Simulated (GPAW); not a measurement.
# Calculated records

A Mo chain with a Pd atom on top of one atom: transmission at several levels. The cell holds 16 atoms: 15 Mo and 1 Pd. Its edges and angles: a = 9.000 Å, b = 9.000 Å, c = 33.750 Å, α = 90.0°, β = 90.0°, γ = 90.0°. Regions: left lead, 7 atoms (7 Mo); channel, 2 atoms (1 Mo and 1 Pd); right lead, 7 atoms (7 Mo). Vacuum lies along a and b. The structure is stacked along c, and the current runs across the ab planes. The calculation used GPAW LCAO, PAW setups; Landauer transmission from Green's functions with principal layers (ASE), zero bias (and 1 further level or step) in GPAW 26.7.0, with DZP basis, PBE, grid spacing 0.2 Å, smearing width 0.1 eV, energies (-3, 3, 0.075) eV, broadening 0.0001 eV, 1×1×3 SCF mesh, 10 k-points along the leads, period 11.25 Å, temperature 300 K, bias (0.1, 0.2, 0.5, 1, 1.5, 2) V in one of its runs. The conductance is 5.54 G₀. The transmission at the Fermi level, mean of the spins is 5.54 and the thermopower is about 0 (under 1.5 μV/K). It took 6 runs, 35 min in all on 1 thread of Arm Neoverse N1, shared host (the runs of this entry). In the dzp basis the junction conducts 5.54 G₀ at 300 K, with T = 5.54 a spin at the Fermi level; the sz basis reaches that conductance within 10 %. At the Fermi level the three most open eigenchannels pass 1.00, 0.99 and 0.96. The geometry was built from estimated bond lengths and not relaxed, so the numbers describe this model structure. The run had no spin polarisation, so a magnetic state, which chains and small molecules with open shells often have, wasn't tested. The currents use the zero-bias T(E) throughout, which holds only while the bias is small against the distance to the nearest feature.

[Hosts, paths, dates, database ids (printed as entryN), source tags and the programs' standing remarks are cut or masked in the printed files.]
